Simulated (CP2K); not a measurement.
# Core excitations of propiolic acid, part 3 of 3

Where do the core excitations of propiolic acid lie (C K and O K edges), and which settings decide that?

CP2K 2026.2; core excitations of propiolic acid by linear-response TDDFT with core-valence separation.

So far. Step 6 (GW2X correction, O K edge): Against PBEh(45%) in aug-cc-pVDZ, the leading lines move by +5.25 eV (O4, to 535.32) and +4.70 eV (O5, to 531.61). Step 7 (Another functional, O K edge): Against PBEh(45%) in aug-cc-pVDZ, the leading lines move by -8.86 eV (O4, to 521.21) and -7.91 eV (O5, to 519.00); the strength of O4's goes from 0.0142 to 0.0107. The next line of O4 over the strength cut lies 1.93 eV higher, against 1.53.

### Step 8. Another basis, O K edge

Level of this step: core excitations by linear-response TDDFT with core-valence separation, all-electron GAPW, PBEh(45%) (CP2K).

Changed: basis from aug-cc-pVDZ to 6-31G*.

run.inp reads:

```
&GLOBAL
  PROJECT mol
  RUN_TYPE ENERGY
  PRINT_LEVEL LOW
  PREFERRED_DIAG_LIBRARY SCALAPACK
&END GLOBAL
&FORCE_EVAL
  &DFT
    BASIS_SET_FILE_NAME EMSL_BASIS_SETS
    POTENTIAL_FILE_NAME POTENTIAL
    AUTO_BASIS RI_XAS MEDIUM
    CHARGE 0
    &MGRID
      CUTOFF 300
      REL_CUTOFF 50
      NGRIDS 5
    &END MGRID
    &QS
      METHOD GAPW
    &END QS
    &POISSON
      PERIODIC NONE
      PSOLVER WAVELET
    &END POISSON
    &SCF
      SCF_GUESS ATOMIC
      EPS_SCF 1.0E-07
      MAX_SCF 60
    &END SCF
    &XC
      &XC_FUNCTIONAL
        &HYB_GGA_XC_PBEH
          _BETA 0.45
        &END HYB_GGA_XC_PBEH
      &END XC_FUNCTIONAL
      &HF
        FRACTION 0.45
        &MEMORY
          MAX_MEMORY 3000
        &END MEMORY
      &END HF
    &END XC
    &XAS_TDP
      &DONOR_STATES
        DEFINE_EXCITED BY_INDEX
        ATOM_LIST 4 5
        STATE_TYPES 1s 1s
        N_SEARCH 5
        LOCALIZE
      &END DONOR_STATES
      TAMM_DANCOFF T
      N_EXCITED 30
      GRID O 150 200
      &KERNEL
        RI_REGION 3
        &XC_FUNCTIONAL
          &HYB_GGA_XC_PBEH
            _BETA 0.45
          &END HYB_GGA_XC_PBEH
        &END XC_FUNCTIONAL
        &EXACT_EXCHANGE
          FRACTION 0.45
        &END EXACT_EXCHANGE
      &END KERNEL
    &END XAS_TDP
    &LOCALIZE
    &END LOCALIZE
  &END DFT
  &SUBSYS
    &CELL
      ABC 14 14 14
      PERIODIC NONE
    &END CELL
    &TOPOLOGY
      &CENTER_COORDINATES
      &END CENTER_COORDINATES
    &END TOPOLOGY
    &COORD
      C     1.859440    0.138834    0.519517
      C     0.715987    0.055870    0.127387
      C    -0.608657   -0.032122   -0.439807
      O    -1.568984   -0.169177    0.525876
      O    -0.848223    0.010237   -1.636823
      H     2.869796    0.213975    0.864855
      H    -2.419358   -0.217617    0.038995
    &END COORD
    &KIND C
      BASIS_SET 6-31G*
      POTENTIAL ALL
    &END KIND
    &KIND O
      BASIS_SET 6-31G*
      POTENTIAL ALL
    &END KIND
    &KIND H
      BASIS_SET 6-31G*
      POTENTIAL ALL
    &END KIND
  &END SUBSYS
&END FORCE_EVAL
```

Run with:

```sh
> OMP_NUM_THREADS=2 cp2k.psmp -i run.inp -o run.out
```

Numbers of over 12 decimals in the logs are rounded to 6 here.

The log of the run:

```text
 [... SCF ...]
 Total energy:                                              -265.593956
 [...]
  # Start of calculations for donor state of type 1s for atom   4 of kind O
    The following localized MO(s) have been associated with the donor state(s)
    based on the overlap with the components of a minimal STO basis:
                                             Spin   MO index     overlap(sum)
                                                1          1          0.99850
[...]
Mulliken population analysis retricted to the associated MO(s) yields:
                                                  Spin  MO index     charge
                                                     1         2      0.999
    Calculations done:
    First singlet XAS excitation energy (eV):                526.945466
  !===========================================================================!
  !     End of TDDFPT driven X-rays absorption spectroscopy calculations      !
  !===========================================================================!
 ENERGY| Total FORCE_EVAL ( QS ) energy [hartree]           -265.593956
```

Wall time 53 s (2 threads of Arm Neoverse V1, shared host); peak memory 1.5 GiB; 78 s of CPU time.

Against PBEh(45%) in aug-cc-pVDZ, the leading lines move by +0.05 eV (O4, to 530.12) and +0.04 eV (O5, to 526.95). The next line of O4 over the strength cut lies 1.86 eV higher, against 1.53.

| atom | energy (eV) | states | strength, one atom |
| --- | --- | --- | --- |
| O4 (bonded to C and H) | 530.12 | 1 | 0.0140 |
|  | 531.98 | 1 | 0.0301 |
|  | 533.43 | 1 | 0.0174 |
|  | 535.29 | 1 | 0.0281 |
| O5 (bonded to C) | 526.95 | 1 | 0.0374 |
|  | 531.84 | 1 | 0.0101 |
|  | 533.80 | 1 | 0.0042 |
|  | 534.34 | 1 | 0.0038 |

### Step 9. Another basis, C K edge

Changed: basis from aug-cc-pVDZ to 6-31G*. The orbitals of the earlier run with this functional and basis are copied in, so most of the SCF is skipped.

run.inp reads:

```
&GLOBAL
  PROJECT mol
  RUN_TYPE ENERGY
  PRINT_LEVEL LOW
  PREFERRED_DIAG_LIBRARY SCALAPACK
&END GLOBAL
&FORCE_EVAL
  &DFT
    BASIS_SET_FILE_NAME EMSL_BASIS_SETS
    POTENTIAL_FILE_NAME POTENTIAL
    AUTO_BASIS RI_XAS MEDIUM
    CHARGE 0
    &MGRID
      CUTOFF 300
      REL_CUTOFF 50
      NGRIDS 5
    &END MGRID
    &QS
      METHOD GAPW
    &END QS
    &POISSON
      PERIODIC NONE
      PSOLVER WAVELET
    &END POISSON
    &SCF
      SCF_GUESS RESTART
      EPS_SCF 1.0E-07
      MAX_SCF 60
    &END SCF
    &XC
      &XC_FUNCTIONAL
        &HYB_GGA_XC_PBEH
          _BETA 0.45
        &END HYB_GGA_XC_PBEH
      &END XC_FUNCTIONAL
      &HF
        FRACTION 0.45
        &MEMORY
          MAX_MEMORY 3000
        &END MEMORY
      &END HF
    &END XC
    &XAS_TDP
      &DONOR_STATES
        DEFINE_EXCITED BY_INDEX
        ATOM_LIST 1 2 3
        STATE_TYPES 1s 1s 1s
        N_SEARCH 5
        LOCALIZE
      &END DONOR_STATES
      TAMM_DANCOFF T
      N_EXCITED 30
      GRID C 150 200
      &KERNEL
        RI_REGION 3
        &XC_FUNCTIONAL
          &HYB_GGA_XC_PBEH
            _BETA 0.45
          &END HYB_GGA_XC_PBEH
        &END XC_FUNCTIONAL
        &EXACT_EXCHANGE
          FRACTION 0.45
        &END EXACT_EXCHANGE
      &END KERNEL
    &END XAS_TDP
    &LOCALIZE
    &END LOCALIZE
  &END DFT
  &SUBSYS
    &CELL
      ABC 14 14 14
      PERIODIC NONE
    &END CELL
    &TOPOLOGY
      &CENTER_COORDINATES
      &END CENTER_COORDINATES
    &END TOPOLOGY
    &COORD
      C     1.859440    0.138834    0.519517
      C     0.715987    0.055870    0.127387
      C    -0.608657   -0.032122   -0.439807
      O    -1.568984   -0.169177    0.525876
      O    -0.848223    0.010237   -1.636823
      H     2.869796    0.213975    0.864855
      H    -2.419358   -0.217617    0.038995
    &END COORD
    &KIND C
      BASIS_SET 6-31G*
      POTENTIAL ALL
    &END KIND
    &KIND O
      BASIS_SET 6-31G*
      POTENTIAL ALL
    &END KIND
    &KIND H
      BASIS_SET 6-31G*
      POTENTIAL ALL
    &END KIND
  &END SUBSYS
&END FORCE_EVAL
```

The log of the run:

```text
 [... SCF ...]
 Total energy:                                              -265.593956
 [...]
  # Start of calculations for donor state of type 1s for atom   2 of kind C
    The following localized MO(s) have been associated with the donor state(s)
    based on the overlap with the components of a minimal STO basis:
                                             Spin   MO index     overlap(sum)
                                                1          5          0.99822
[...]
Mulliken population analysis retricted to the associated MO(s) yields:
                                                  Spin  MO index     charge
                                                     1         4      0.998
    Calculations done:
    First singlet XAS excitation energy (eV):                281.134860
  !===========================================================================!
  !     End of TDDFPT driven X-rays absorption spectroscopy calculations      !
  !===========================================================================!
 ENERGY| Total FORCE_EVAL ( QS ) energy [hartree]           -265.593956
```

Run time: 14 s. Hardware: 2 threads; peak memory 1.4 GiB; 21 s of CPU time.

Against PBEh(45%) in aug-cc-pVDZ, the leading lines move by +0.01 eV (C1, to 281.13), +0.03 eV (C2, to 281.39) and +0.08 eV (C3, to 283.69).

```csv
atom,energy (eV),states,"strength, one atom"
C1 (bonded to C and H),281.13,1,0.0486
,282.41,1,0.0498
,285.96,1,0.0155
,287.59,1,0.0062
C2 (bonded to 2 C),281.39,1,0.0242
,282.13,1,0.0516
,285.71,1,0.0371
,287.90,1,0.0114
C3 (bonded to C and 2 O),283.69,1,0.0666
,288.42,1,0.0087
,290.25,1,0.0210
,290.55,1,0.0052
```

### Step 10. The C K edge level by level

```
           level  exact exchange (%)  C1 (eV)  C2 (eV)  C3 (eV)
       PBEh(45%)                  45   281.12   281.36   283.61
PBEh(45%) + GW2X                  45   287.24   287.37   290.36
```

Leading lines.

### Step 11. The O K edge level by level

```
           level  exact exchange (%)  O4 (eV)  O5 (eV)
            PBE0                  25   521.21   519.00
       PBEh(45%)                  45   530.07   526.91
PBEh(45%) + GW2X                  45   535.32   531.61
```

Leading lines.

### Step 12. Results

```yaml
c_1s_ionisation_energy_pbeh_45_gw2x: C1 293.35, C2 293.08 and C3 297.62 eV
o_1s_ionisation_energy_pbeh_45_gw2x: O4 540.23 and O5 538.23 eV
c_k_edge_leading_lines_pbeh_45_gw2x: C1 287.24 eV, C2 287.37 eV and C3 290.36 eV
o_k_edge_leading_lines_pbeh_45_gw2x: O4 535.32 eV and O5 531.61 eV
```

What this shows: At PBEh(45%) + GW2X the leading lines run from C1 (bonded to C and H) to C3 (bonded to C and 2 O) over 3.12 eV. At the O K edge the leading line of O4 moves from 521.2 eV (PBE0) to 530.1 eV (PBEh(45%)); with GW2X it lies at 535.3 eV (PBEh(45%)). At PBEh(45%) + GW2X the leading lines run from O5 (bonded to C) to O4 (bonded to C and H) over 3.71 eV. Lines are vertical, at one geometry, with no vibrational structure. GW2X ionisation energies and lines can be off by 1 to 2 eV either way, and a good line position may hide errors that cancel. These values hold no scalar relativity, about 0.1 eV for C 1s. Rydberg lines, and the discretised continuum above threshold, depend on the basis and the box.

[Banner, clock and machine lines of the logs are left out without a mark of their own.]

[Logs are printed without paths, hosts, clocks, repeated set-up lines and the standing remarks that a program may print on its own settings, such as how far it seeks lower states.]

[Hosts, paths, dates, database ids (printed as entryN), source tags and the programs' standing remarks are cut or masked in the printed files.]
